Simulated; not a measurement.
# Ca3SiS (model cell, started as antiperovskite): a soft mode frozen in

Wanted: the energy along a soft mode of Ca3SiS (model cell, started as antiperovskite) and the structure at the end.

Program: an electronic-structure code. Level of theory: DFT PBEsol, scalar-relativistic, plane waves, PAW; PAW set soft_1. Results are calculated unless marked as measured.

The structure was built from a prototype and need not be the compound's stable phase.

## (1) The starting structure

The structure is cubic, space group Pm-3m (No. 221). The conventional cell has a = 5.168 Å, b = 5.168 Å, c = 5.168 Å, α = 90.00°, β = 90.00°, γ = 90.00°. Si has 12 Ca at 3.65 Å nearest. Nearest to S lie 6 Ca at 2.58 Å. Nearest to Ca lie 2 S at 2.58 Å and 8 Ca at 3.65 Å and 4 Si at 3.65 Å. Farther neighbours and most contacts between anions are not listed.

## (2) Phonons on a q mesh

The cell comes from relaxations at this level that are not shown. Stability and thermal properties need the whole zone. Linear response on a 2×2×2 q mesh gives force constants as far as a supercell of that size would.

The input, input.yaml:

```yaml
crystal:
  lattice:
    - [5.1680341995, 0.0, 0.0]
    - [0.0, 5.1680341995, 0.0]
    - [0.0, 0.0, 5.1680341995]
  atoms:
    - { symbol: Si, position: [0.0, 0.0, 0.0] }
    - { symbol: S, position: [0.5, 0.5, 0.5] }
    - { symbol: Ca, position: [0.5, 0.5, 0.0] }
    - { symbol: Ca, position: [0.5, 0.0, 0.5] }
    - { symbol: Ca, position: [0.0, 0.5, 0.5] }
kpoints:
  mp_grid: { grid: [8, 8, 8] }
hamiltonian:
  xc: pbesol
  pseudopotentials: { kind: paw, paw: { folder: soft_1 }, xc_functional: pbe }
scf:
  occupations: { method: methfessel_paxton, width: 0.2 }
output:
  eigenvalues: true
phonons:
  method: dfpt
  qmesh: [2, 2, 2]
  temperatures: { t_max: 1000, t_step: 50 }
  qpath:
    path:
      - [[0.0, 0.0, 0.0], [0.0, 0.5, 0.0], [0.5, 0.5, 0.0], [0.0, 0.0, 0.0], [0.5, 0.5, 0.5], [0.0, 0.5, 0.0]]
      - [[0.5, 0.5, 0.5], [0.5, 0.5, 0.0]]
    npoints: 10
```

Started as:

```console
$ dft run input.yaml --threads 8 --pin off --max-ram 16384MiB --backend cpu --events-out ev --progress --plain --runs-dir out
```

Numbers of over 12 decimals in the logs are rounded to 6 here.

Log:

```text
Engine: dft, aarch64-unknown-linux-gnu
Pseudopotentials: kind: paw
Pseudopotential: Si, paw, valence charge 4, recommended cutoff 420 eV (normal), soft_1/Si.paw
Pseudopotential: S, paw, valence charge 6, recommended cutoff 420 eV (normal), soft_1/S.paw
Pseudopotential: Ca, paw, valence charge 10, recommended cutoff 420 eV (normal), soft_1/Ca.paw
Functional definition: PBEsol
  exchange = pbesol_x
  correlation = pbesol_c
Crystal: 5 atoms, lattice volume = 138.031 Å³
Basis set: ecut = 420 eV, 2721 PW (Γ), exchange–correlation on 72×72×72 points (8 copies of the dense FFT grid, shifted against one another)
Bands: 25, of which v1, the nominal top of the filled ones, is band 20 counted from 1 (19 counted from 0)
Symmetry: 48 space group operations
k-points: 35 of 512
Non-local potential: Si, projectors of the file, l = 0: 2, l = 1: 2, l = 2: 1
Non-local potential: S, projectors of the file, l = 0: 2, l = 1: 2, l = 2: 1
Non-local potential: Ca, projectors of the file, l = 0: 3, l = 1: 2, l = 2: 2
PAW form: soft (Blöchl's): semilocal exchange-correlation on the pseudo side does not see the compensation charge
PAW frozen core: Si, regenerated for the run's functional, and the local potential with it (the file was generated under x = pbe(κ = 0.804, μ = 0.219515), c = pbe(β = 0.066725))
PAW frozen core: S, regenerated for the run's functional, and the local potential with it (the file was generated under x = pbe(κ = 0.804, μ = 0.219515), c = pbe(β = 0.066725))
PAW frozen core: Ca, regenerated for the run's functional, and the local potential with it (the file was generated under x = pbe(κ = 0.804, μ = 0.219515), c = pbe(β = 0.066725))
PAW one-centre angular grid: Si, 110 points (default); XC on 64 Gauss nodes
PAW one-centre angular grid: S, 110 points (default); XC on 64 Gauss nodes
PAW one-centre angular grid: Ca, 110 points (default); XC on 64 Gauss nodes
Initial density: superposition of atomic densities (chi_scale 0.1, normalization cell, long waves kept (reshape's long-wave potential 0.00 eV rms))
Initial wavefunctions: pseudopotential atomic-orbital guess
Functional: x = pbesol(κ = 0.804, μ = 0.123457), c = pbesol(β = 0.046)
SCF iter   1: F=—  HF=-6892.202755 eV  |F-HF|=—  |Δ(HF+E_count)|=         —  Δρ=2.49e-2  dr2=1.08e0  ethr=3.10e-3  ⟨swp⟩=9.4  Hψ=10893  notcnv=0
automatic band count: the SCF goes on with 30 bands, as 25 were too few: the levels above may hold too much charge
preconditioner: auto → Kerker (q_TF=auto, 2.219 Å⁻¹)  [metal: Δε(μ)=0.033 eV  Ē_g=5.440 eV  σ=0.200 eV  W_gap=0.14  n_scr=26 (ndim 8)  ℏωp=11.8 eV  f_vac=0.000  D(μ)=0.35/eV (n_scr^D=0)]
SCF iter   2: F=—  HF=-6891.934445 eV  |F-HF|=—  |Δ(HF+E_count)|=   2.68e-1  S|Δr|=    0.00e0  Δρ=1.33e-2  dr2=3.14e-1  ethr=2.71e-3  ⟨swp⟩=2.9  Hψ=1954  notcnv=0  defer=103
SCF iter   3: F=—  HF=-6891.887215 eV  |F-HF|=—  |Δ(HF+E_count)|=   4.72e-2  S|Δr|=    0.00e0  Δρ=4.05e-3  dr2=3.48e-2  ethr=7.86e-4  ⟨swp⟩=3.0  Hψ=1876  notcnv=0  defer=103
SCF iter   4: F=—  HF=-6891.888573 eV  |F-HF|=—  |Δ(HF+E_count)|=   1.36e-3  S|Δr|=    0.00e0  Δρ=5.71e-4  dr2=8.95e-4  ethr=8.71e-5  ⟨swp⟩=2.0  Hψ=1181  notcnv=0  defer=103
SCF iter   5: F=—  HF=-6891.888533 eV  |F-HF|=—  |Δ(HF+E_count)|=   3.93e-5  S|Δr|=    0.00e0  Δρ=1.82e-4  dr2=8.07e-5  ethr=2.24e-6  ⟨swp⟩=2.4  Hψ=1491  notcnv=0  defer=103
SCF iter   6: F=—  HF=-6891.888513 eV  |F-HF|=—  |Δ(HF+E_count)|=   2.06e-5  S|Δr|=    0.00e0  Δρ=4.68e-5  dr2=8.22e-6  ethr=2.02e-7  ⟨swp⟩=2.0  Hψ=1079  notcnv=0  defer=103
SCF iter   7: F=—  HF=-6891.888509 eV  |F-HF|=—  |Δ(HF+E_count)|=   3.74e-6  S|Δr|=    0.00e0  Δρ=1.50e-5  dr2=3.30e-7  ethr=2.05e-8  ⟨swp⟩=2.0  Hψ=1201  notcnv=0  defer=103
SCF iter   8: F=—  HF=-6891.888510 eV  |F-HF|=—  |Δ(HF+E_count)|=   6.80e-7  S|Δr|=    0.00e0  Δρ=3.12e-6  dr2=1.26e-8  ethr=8.25e-10  ⟨swp⟩=2.8  Hψ=1578  notcnv=0  defer=103
SCF iter   9: F=—  HF=-6891.888510 eV  |F-HF|=—  |Δ(HF+E_count)|=   1.76e-9  S|Δr|=    0.00e0  Δρ=6.55e-7  dr2=7.82e-10  ethr=3.14e-11  ⟨swp⟩=2.6  Hψ=1604  notcnv=0  defer=103
SCF iter  10: F=—  HF=-6891.888510 eV  |F-HF|=—  |Δ(HF+E_count)|=  1.70e-10  S|Δr|=    0.00e0  Δρ=1.64e-7  dr2=4.13e-11  ethr=1.95e-12  ⟨swp⟩=1.3  Hψ=971  notcnv=0  defer=103
[...]
SCF 1 converged in 11 iterations: F = -6891.888510 eV  dr2 = 6.98e-13
  greatest PAW one-centre occupation: 0.995 electrons in one spin orbital (limit 2), on the Ca atom at site 4 (counted from 0), in its partial waves of l = 0
Initial density: read from a saved state, or passed on in memory by an earlier SCF of this step, an earlier step, the calling program or the single point that the run made first
[...]
eigensolver tolerance schedule: the retry pair's looser diagonalisation over-reported the residual by 264701.66 of it (diagonalisation noise at an unbounded share of the residual, at the tolerance the schedule requests for it); recorded, not acted on — ethr = c·dr2/N_el stays at c = 1.0e-1
preconditioner: auto → Kerker (q_TF=auto, 2.219 Å⁻¹)  [metal: Δε(μ)=0.025 eV  Ē_g=4.991 eV  σ=0.200 eV  W_gap=0.11  n_scr=26 (ndim 8)  ℏωp=11.8 eV  f_vac=0.000  D(μ)=0.30/eV (n_scr^D=0)]
[...]
SCF 2 converged in 6 iterations: F = -6891.888510 eV  dr2 = 8.30e-12
  greatest PAW one-centre occupation: 0.995 electrons in one spin orbital (limit 2), on the Ca atom at site 3 (counted from 0), in its partial waves of l = 0
k-points: 75 of 512 (irreducible under 8 space group operations, time reversal used)
[...]
preconditioner: auto → Resta (q_TF=auto, 2.219 Å⁻¹)  ε∞=6.6  [insulator: Δε(μ)=0.025 eV  Ē_g=4.998 eV  n_scr=26 (ndim 8)  ℏωp=11.8 eV  f_vac=0.000  ε∞_Penn≈6.6]
[...]
SCF iter   4: F=—  HF=-6891.889457 eV  |F-HF|=—  |Δ(HF+E_count)|=   2.24e-7  Δρ=4.30e-6  dr2=3.90e-8  ethr=1.70e-9  ⟨swp⟩=2.0  Hψ=2357  notcnv=0  defer=158
SCF iter   5: F=—  HF=-6891.889457 eV  |F-HF|=—  |Δ(HF+E_count)|=   1.39e-8  Δρ=9.40e-7  dr2=1.77e-9  ethr=9.76e-11  ⟨swp⟩=2.0  Hψ=3071  notcnv=0  defer=158
SCF iter   6: F=-6891.889457 eV  HF=-6891.889457 eV  |F-HF|=1.73e-11  |Δ(HF+E_count)|=  7.28e-11  Δρ=2.27e-7  dr2=7.54e-11  ethr=1.00e-12  ⟨swp⟩=10.6  Hψ=11040  notcnv=0
SCF 3 converged in 6 iterations: F = -6891.889457 eV  dr2 = 7.54e-11
NSCF: frozen V_eff on 7 k-points
DFPT response loops at Γ: preconditioner auto → Resta (q_TF=auto, 2.219 Å⁻¹)  ε∞=53.2 (no band partly filled); β = 1.00, the filter's whole step (`scf.mixing.beta` (0.50) is not read by the response loops at its default; to damp them type it under 1.00, their step now; it binds the ground state too); Broyden in place of MSR1
[...]
NSCF: frozen V_eff on 250 k-points
DFPT response loops at q = (0, 0, -0.5) (fractional): mixed as the last ones told, above
NSCF: frozen V_eff on 250 k-points
DFPT response loops at q = (0, -0.5, -0.5) (fractional): mixed as the last ones told, above
NSCF: frozen V_eff on 250 k-points
DFPT response loops at q = (-0.5, -0.5, -0.5) (fractional): mixed as the last ones told, above
SCF converged after 11 iterations
Stability not checked: this state was not tested for a lower state beside it, because cold or Methfessel-Paxton smearing, or corrected tetrahedra, fill the levels in a way that the test cannot read (fill_not_monotonic; see scf.lower_state_search)
Free energy (F): -6891.888510 eV
Harris-Foulkes:  -6891.888510 eV  (|F-HF|=0.00e0)
Internal energy: -6891.892730 eV  (E = F + TS)
E sigma→0 (E₀):  -6891.889565 eV
Entropy (-TS):   0.004220 eV (0.844 meV/atom)
Fermi energy:    6.873429 eV
Step filling:    the computed levels leave a gap of 0.0252 eV = 0.1 smearing widths at the electron count; against every level under it full and every level over it empty, smearing changes F+E_penalty+E_count by +0.958 meV and its σ→0 estimate by -0.097 meV
--- Per-component energies (eV) ---
  E_band       = -464.201973
  E_kinetic    = 908.805541
  E_local      = -2753.553046  (includes V_loc(G=0)·N_el)
  E_nonlocal   = 329.847953
  E_hartree    = 941.327436
  E_xc         = -523.317746
  E_vxc        = -603.869660  (∫ρ·V_xc dr)
  E_paw        = -3620.647935  (= ΣΔE_a)
  E_vpaw       = -228.087648  (= ΣTr[D̂ρ^β])
  E_aug_tail   = 0.000024  (compensation charges beyond the density's cutoff)
  E_ewald      = -2174.804850
  E_core_change = 0.449893  (= ΣΔE_core)
  E_smearing   = 0.004220  (= −TS)
  E_closure    = -0.000000  (closes the sum)
  Σ components = -6891.888510   (vs F -6891.888510, Δ=0.00e0)
--- Band table (eV; the first three rows and the last of 35) ---
  k-point 0: bands = [... 16 lower, 2.5066, 6.8594, 6.8594, 6.8594, 6.8846, 6.8846, 6.8846, 6.9484, ... 6 higher]
  k-point 1: bands = [... 16 lower, 2.4859, 5.9949, 6.4739, 6.4739, 6.9199, 7.0458, 7.2626, 7.3910, ... 6 higher]
  k-point 2: bands = [... 16 lower, 2.4371, 5.1399, 6.1973, 6.1973, 7.0123, 7.3192, 7.6046, 8.0050, ... 6 higher]
  k-point 34: bands = [... 16 lower, 0.9970, 5.3723, 5.3723, 5.3723, 7.9578, 7.9578, 7.9578, 9.1383, ... 6 higher]
--- Phonons (Γ-DFPT): 4 representative perturbations + reference (Σ response iterations 12) ---
  ASR residual: 4.676e-5 → 0.000e0 eV/Å²; symmetrization residual: 3.001e-6 eV/Å²
  ASR residual per site (eV/Å²): 4.65e-7 4.68e-5 3.73e-5 3.73e-5 3.73e-5
  Γ frequencies (cm⁻¹): -78.83 -78.83 -78.83 0.00 0.00 0.00 42.08 42.08 42.08 154.75 154.75 154.75 401.04 401.04 401.04
  Unit cell's response to a homogeneous field, on a k mesh of 12×12×12: 1 representative field direction (Σ response iterations 10)
  ε∞ (high-frequency dielectric tensor):
       46.672906    -0.000000     0.000000
       -0.000000    46.672906     0.000000
        0.000000     0.000000    46.672906
  ε⁰ (static dielectric tensor): not given — the deck does not say what the cell's rigid motions are, and on a molecule in a box or a wire the rigid rotations would enter the sum over the modes at Γ. For a crystal or a slab, whose only rigid motions are the translations, set phonons.rigid_motions: translations.
  Born effective charges Z* (e; rows j = field, columns β = displacement):
    site 0:
        -5.97735   -0.00000    0.00000
        -0.00000   -5.97735    0.00000
        -0.00000    0.00000   -5.97735
    site 1:
        -5.01807   -0.00000    0.00000
         0.00000   -5.01807    0.00000
         0.00000    0.00000   -5.01807
    site 2:
         3.96100   -0.00000    0.00000
         0.00000    3.96100    0.00000
         0.00000    0.00000    3.07341
    site 3:
         3.96100    0.00000   -0.00000
         0.00000    3.07341    0.00000
        -0.00000    0.00000    3.96100
    site 4:
         3.07341    0.00000    0.00000
        -0.00000    3.96100    0.00000
        -0.00000    0.00000    3.96100
  Z* charge neutrality: 2.202e-6 e pre-enforcement
  k-mesh period / interband length: 62.0 Å / 9.24 Å = 6.71 at k = (0.0000, 0.0000, 0.0000), direct gap 0.023 eV — UNDER 14: by this measure the k-mesh is too coarse for the response
  optical modes at Γ without the LO–TO term, one row a degenerate level:
      ω (cm⁻¹)  modes    IR ((D/Å)²/amu)
        -78.83      3           156.4951
         42.08      3             0.0000
        154.75      3             0.4308
        401.04      3            55.9874
  optical modes at Γ + LO–TO along q̂ = [1.0000, 0.0000, 0.0000]:
      ω (cm⁻¹)  modes    IR ((D/Å)²/amu)
        -78.83      2           104.3301
         42.08      3             0.0000
        101.59      1            47.4145
        154.75      2             0.2872
        155.08      1             0.6352
        401.04      2            37.3250
        409.51      1            22.9214
  optical modes at Γ + LO–TO along q̂ = [0.0000, 1.0000, 0.0000]:
      ω (cm⁻¹)  modes    IR ((D/Å)²/amu)
        -78.83      2           104.3301
         42.08      3             0.0000
        101.59      1            47.4145
        154.75      2             0.2872
        155.08      1             0.6352
        401.04      2            37.3250
        409.51      1            22.9214
  optical modes at Γ + LO–TO along q̂ = [0.0000, 0.0000, 1.0000]:
      ω (cm⁻¹)  modes    IR ((D/Å)²/amu)
        -78.83      2           104.3301
         42.08      3             0.0000
        101.59      1            47.4145
        154.75      2             0.2872
        155.08      1             0.6352
        401.04      2            37.3250
        409.51      1            22.9214
--- Phonons (arbitrary-q DFPT): 4 irreducible q on the 2×2×2 mesh ---
  q = [0.0000, 0.0000, 0.0000] (star 1, of the zone-centre solve; hermiticity 4.63e-7, symmetrization 1.56e-13): -78.83 -78.83 -78.83 -0.00 0.00 0.00 42.08 42.08 42.08 154.75 154.75 154.75 401.04 401.04 401.04
  q = [0.0000, 0.0000, -0.5000] (star 3, 9 solved perturbations in 975 linear systems a pass and spin channel, the states on 125 of 512 k-point pairs; hermiticity 7.01e-7, symmetrization 1.45e-7): -44.05 -44.05 -21.35 -21.35 24.56 94.79 94.79 111.83 128.55 134.00 134.00 311.04 318.08 401.90 401.90
  q = [0.0000, -0.5000, -0.5000] (star 3, 9 solved perturbations in 975 linear systems a pass and spin channel, the states on 125 of 512 k-point pairs; hermiticity 4.79e-7, symmetrization 1.94e-8): -106.52 -58.90 -58.90 48.90 48.90 60.64 114.76 126.58 126.58 161.69 286.33 309.84 309.84 341.25 401.84
  q = [-0.5000, -0.5000, -0.5000] (star 1, 4 solved perturbations in 350 linear systems a pass and spin channel, the states on 125 of 512 k-point pairs; hermiticity 3.37e-7, symmetrization 2.18e-8): -104.72 -104.72 -104.72 -29.22 -29.22 -29.22 159.66 159.66 159.66 286.81 286.81 310.72 310.72 310.72 349.44
  sum rule: each row above includes the acoustic sum rule's correction from the zone centre's row sums; it moved no ω² by more than (0.63 cm⁻¹)²
  mesh force constants: q→R imaginary residual 2.34e-18; ASR residual 4.676e-5 → 0.000e0 eV/Å²; symmetrization residual 1.066e-14 eV/Å²
  interpolated dispersion: 63 rows × 15 modes
  density of states and harmonic sums: on the 12×12×12 q-mesh, interpolated from the force constants of a 2×2×2 supercell (with the dipole–dipole term)
  largest difference from the sums on the solved wave vectors: F 2.51e-1 eV, S 3.35e-4 and C_V 8.47e-5 eV/K
  zero-point energy: 0.139566 eV/cell   skipped modes (ω ≤ 0): 274, of them read as no rigid motion or as one in doubt: 271 (3.140e0 modes/cell left out, lowest -106.52 cm⁻¹)   left out of the sums: 2.09e-1 of the cell's modes: C_V's classical limit lies that fraction below 3 k_B per atom; for a crystal, a wire or a layer, F and S can be off by more, and a phonons.interpolated_qmesh denser along its periods is the remedy for the sampling
```

Wall time 2.4 min (8 threads of Arm Neoverse V2, shared host); peak memory 2.6 GiB; 19 min of CPU time.

This step gave:

- volume per atom: 27.61 Å³
- gap on the k-mesh: 0.02521 eV
- sum-rule residual before enforcement: 4.68e-5 eV/Å²
- lowest frequency on the path: -106.5 cm⁻¹
- point group: m-3m
- highest frequency on the path or at a solved wavevector: 409.5 cm⁻¹
- highest optical mode at the zone centre (no LO-TO term): 401.0 cm⁻¹
- lowest optical zone-centre mode: -78.83 cm⁻¹
- lowest mode on the q mesh (acoustic modes at Γ apart): -106.5 cm⁻¹

Frequencies (cm⁻¹) solved at each irreducible wavevector; negative means imaginary. Frequencies by wavevector, by row:

| q in reciprocal lattice units | star | mode 1 | mode 2 | mode 3 | mode 4 | mode 13 | mode 14 | mode 15 |
| --- | --- | --- | --- | --- | --- | --- | --- | --- |
| 0 0 0 | 1 | -78.8 | -78.8 | -78.8 | 0 | 401 | 401 | 401 |
| 0 0 -0.5 | 3 | -44 | -44 | -21.4 | -21.4 | 318.1 | 401.9 | 401.9 |
| 0 -0.5 -0.5 | 3 | -106.5 | -58.9 | -58.9 | 48.9 | 309.8 | 341.2 | 401.8 |
| -0.5 -0.5 -0.5 | 1 | -104.7 | -104.7 | -104.7 | -29.2 | 310.7 | 310.7 | 349.4 |

Interpolated from a 2×2×2 q mesh. The phonon branches at the labelled points (cm⁻¹):

| point | branch 1 | branch 2 | branch 3 | branch 4 | branch 12 | branch 13 | branch 14 | branch 15 |
| --- | --- | --- | --- | --- | --- | --- | --- | --- |
| Γ | -79 | -79 | 0 | 0 | 155 | 401 | 401 | 410 |
| halfway | -64 | -64 | 24 | 24 | 210 | 386 | 402 | 402 |
| X | -44 | -44 | -21 | -21 | 311 | 318 | 402 | 402 |
| halfway | -91 | -35 | -34 | -25 | 311 | 314 | 383 | 402 |
| M | -106 | -59 | -59 | 49 | 310 | 310 | 341 | 402 |
| halfway | -80 | -52 | -45 | 36 | 214 | 374 | 391 | 402 |
| Γ | -79 | -79 | 0 | 0 | 155 | 401 | 401 | 410 |
| halfway | -76 | -75 | -75 | 33 | 219 | 374 | 374 | 395 |
| R | -105 | -105 | -105 | -29 | 311 | 311 | 311 | 349 |
| halfway | -92 | -84 | -69 | 26 | 311 | 312 | 375 | 389 |
| X | -44 | -44 | -21 | -21 | 311 | 318 | 402 | 402 |
| jump to R | -105 | -105 | -105 | -29 | 311 | 311 | 311 | 349 |
| halfway | -106 | -86 | -86 | 9 | 310 | 310 | 333 | 384 |
| M | -106 | -59 | -59 | 49 | 310 | 310 | 341 | 402 |

Symmetry leaves 4 wavevectors to solve. The lowest mode among them, the acoustic zeros apart, lies at q = (0, -0.5, -0.5) and is imaginary, 106.5i cm⁻¹, so the energy falls along it.

## (3) The mode frozen in, largest atomic shift 0 Å

The mode followed lies at q = (0, -0.5, -0.5) with frequency 106.5i cm⁻¹, the softest among the wavevectors solved. At small amplitude the distorted cell has space group no. 127 by a symmetry search on the positions. The undistorted cell that holds it gives the zero of energy on the same k mesh.

System of this step: Ca3SiS (model cell, started as antiperovskite). Symmetry: Pm-3m, No. 221, cubic system. The conventional cell has a = 5.168 Å, b = 5.168 Å, c = 5.168 Å, α = 90.00°, β = 90.00°, γ = 90.00°. Si has 12 Ca at 3.65 Å nearest. Nearest to S lie 6 Ca at 2.58 Å. Nearest to Ca lie 2 S at 2.58 Å and 8 Ca at 3.65 Å and 4 Si at 3.65 Å. Ca has 2 S at 2.58 Å and 4 Si at 3.65 Å and 8 Ca at 3.65 Å nearest. Farther neighbours and most contacts between anions are not listed.

The input, input.yaml:

```yaml
crystal:
  lattice:
    - [-5.1680341995, 0.0, 0.0]
    - [0.0, -5.1680341995, -5.1680341995]
    - [0.0, -5.1680341995, 5.1680341995]
  atoms:
    - { symbol: Si, position: [1.0, 0.5, 0.5] }
    - { symbol: Si, position: [1.0, 1.0, 1.0] }
    - { symbol: S, position: [0.5, 0.0, 0.5] }
    - { symbol: S, position: [0.5, 0.5, 0.0] }
    - { symbol: Ca, position: [0.5, 0.75, 0.75] }
    - { symbol: Ca, position: [0.5, 0.25, 0.25] }
    - { symbol: Ca, position: [0.5, 0.25, 0.75] }
    - { symbol: Ca, position: [0.5, 0.75, 0.25] }
    - { symbol: Ca, position: [0.0, 0.0, 0.5] }
    - { symbol: Ca, position: [0.0, 0.5, 0.0] }
kpoints:
  mp_grid: { grid: [8, 6, 6] }
hamiltonian:
  xc: pbesol
  pseudopotentials: { kind: paw, paw: { folder: soft_1 }, xc_functional: pbe }
scf:
  occupations: { method: methfessel_paxton, width: 0.2 }
output:
  forces: true
  stress: true
  eigenvalues: true
```

Log:

```text
[...]
Crystal: 10 atoms, lattice volume = 276.062 Å³
Basis set: ecut = 420 eV, 5425 PW (Γ), exchange–correlation on 72×100×100 points (8 copies of the dense FFT grid, shifted against one another)
Bands: 50, of which v1, the nominal top of the filled ones, is band 40 counted from 1 (39 counted from 0)
Symmetry: 32 space group operations
[...]
k-points: 50 of 288
[...]
k-point 0: bands = [... 36 lower, 6.1300, 6.8594, 6.8599, 6.8599, 6.8835, 6.8842, 6.8842, 6.9479, ... 6 higher]
  k-point 1: bands = [... 36 lower, 6.1090, 6.1374, 6.3933, 6.4921, 6.9325, 7.0183, 7.1636, 7.3398, ... 6 higher]
  k-point 2: bands = [... 36 lower, 5.4694, 5.9600, 6.0803, 6.2365, 7.0711, 7.2891, 7.4411, 7.5189, ... 6 higher]
  k-point 49: bands = [... 36 lower, 5.1471, 5.1471, 6.1307, 6.1307, 7.8072, 7.8072, 7.8079, 7.8079, ... 6 higher]
[key lines of the parts left out:]
SCF converged after 8 iterations
Free energy (F): -13783.777294 eV
Fermi energy:    6.874550 eV
P = ⅓ Tr σ = 0.0037 GPa (0.037 kbar)
```

It took 4.7 s on 8 threads; peak memory 1.1 GiB.

Numbers from this step:

```yaml
pressure: 0.003733 GPa
gap_on_the_k_mesh: 0.02362 eV
energy_from_the_undistorted_cell: 0 meV/atom
```

The run ends at a pressure of 0.00 GPa.

[end of part 1 of 3]

[Logs are printed without paths, hosts, clocks, repeated set-up lines and the standing remarks that a program may print on its own settings, such as how far it seeks lower states.]

[Hosts, paths, dates, database ids (printed as entryN), source tags and the programs' standing remarks are cut or masked in the printed files.]
